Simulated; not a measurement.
Computed results, one entry a study.

```xyz
7
Lattice="4.299 0.000 0.000 0.000 4.299 0.000 0.000 0.000 36.240" Properties=species:S:1:pos:R:3 subject="Work function of Sr(100): what the settings cost and change" method="plane-wave DFT, PBE, built-in PAW" program="unnamed code" settings_of_one_run="metal Sr, face 100, setting cutoff 200 eV" cost="13 runs, 20 min in all on 2 threads of Arm Neoverse N1, shared host (the runs of this entry)" notes="The program’s warnings: cutoff below recommended and xc potential rough in thin density. Against the finest mesh, 15 points along a, the coarser ones are off by -0.28 (2), +0.01 (3) and -0.00 (7) eV. The ladder’s slabs use the tabulated experimental lattice constant (two decimals; a low-temperature value for the alkali metals)." work_function_cutoff_420_ev="2.551 eV" work_function_cutoff_600_ev="2.551 eV" work_function_mesh_2x2="2.269 eV" work_function_fermi_dirac_smearing_0p3_ev="2.852 eV"
Sr    0.000    0.000    9.000
Sr    2.150    2.150   12.040
Sr    0.000    0.000   15.080
Sr    2.150    2.150   18.120
Sr    0.000    0.000   21.160
Sr    2.150    2.150   24.200
Sr    0.000    0.000   27.240
```

[Logs are printed without paths, hosts, clocks, repeated set-up lines and the standing remarks that a program may print on its own settings, such as how far it seeks lower states.]

[Hosts, paths, dates, database ids (printed as entryN), source tags and the programs' standing remarks are cut or masked in the printed files.]

[Maps of the electrostatic potential energy from the program leave out the sawtooth potential of an applied field or a dipole correction, so their vacuum need not be flat; planar profiles and work functions include it.]
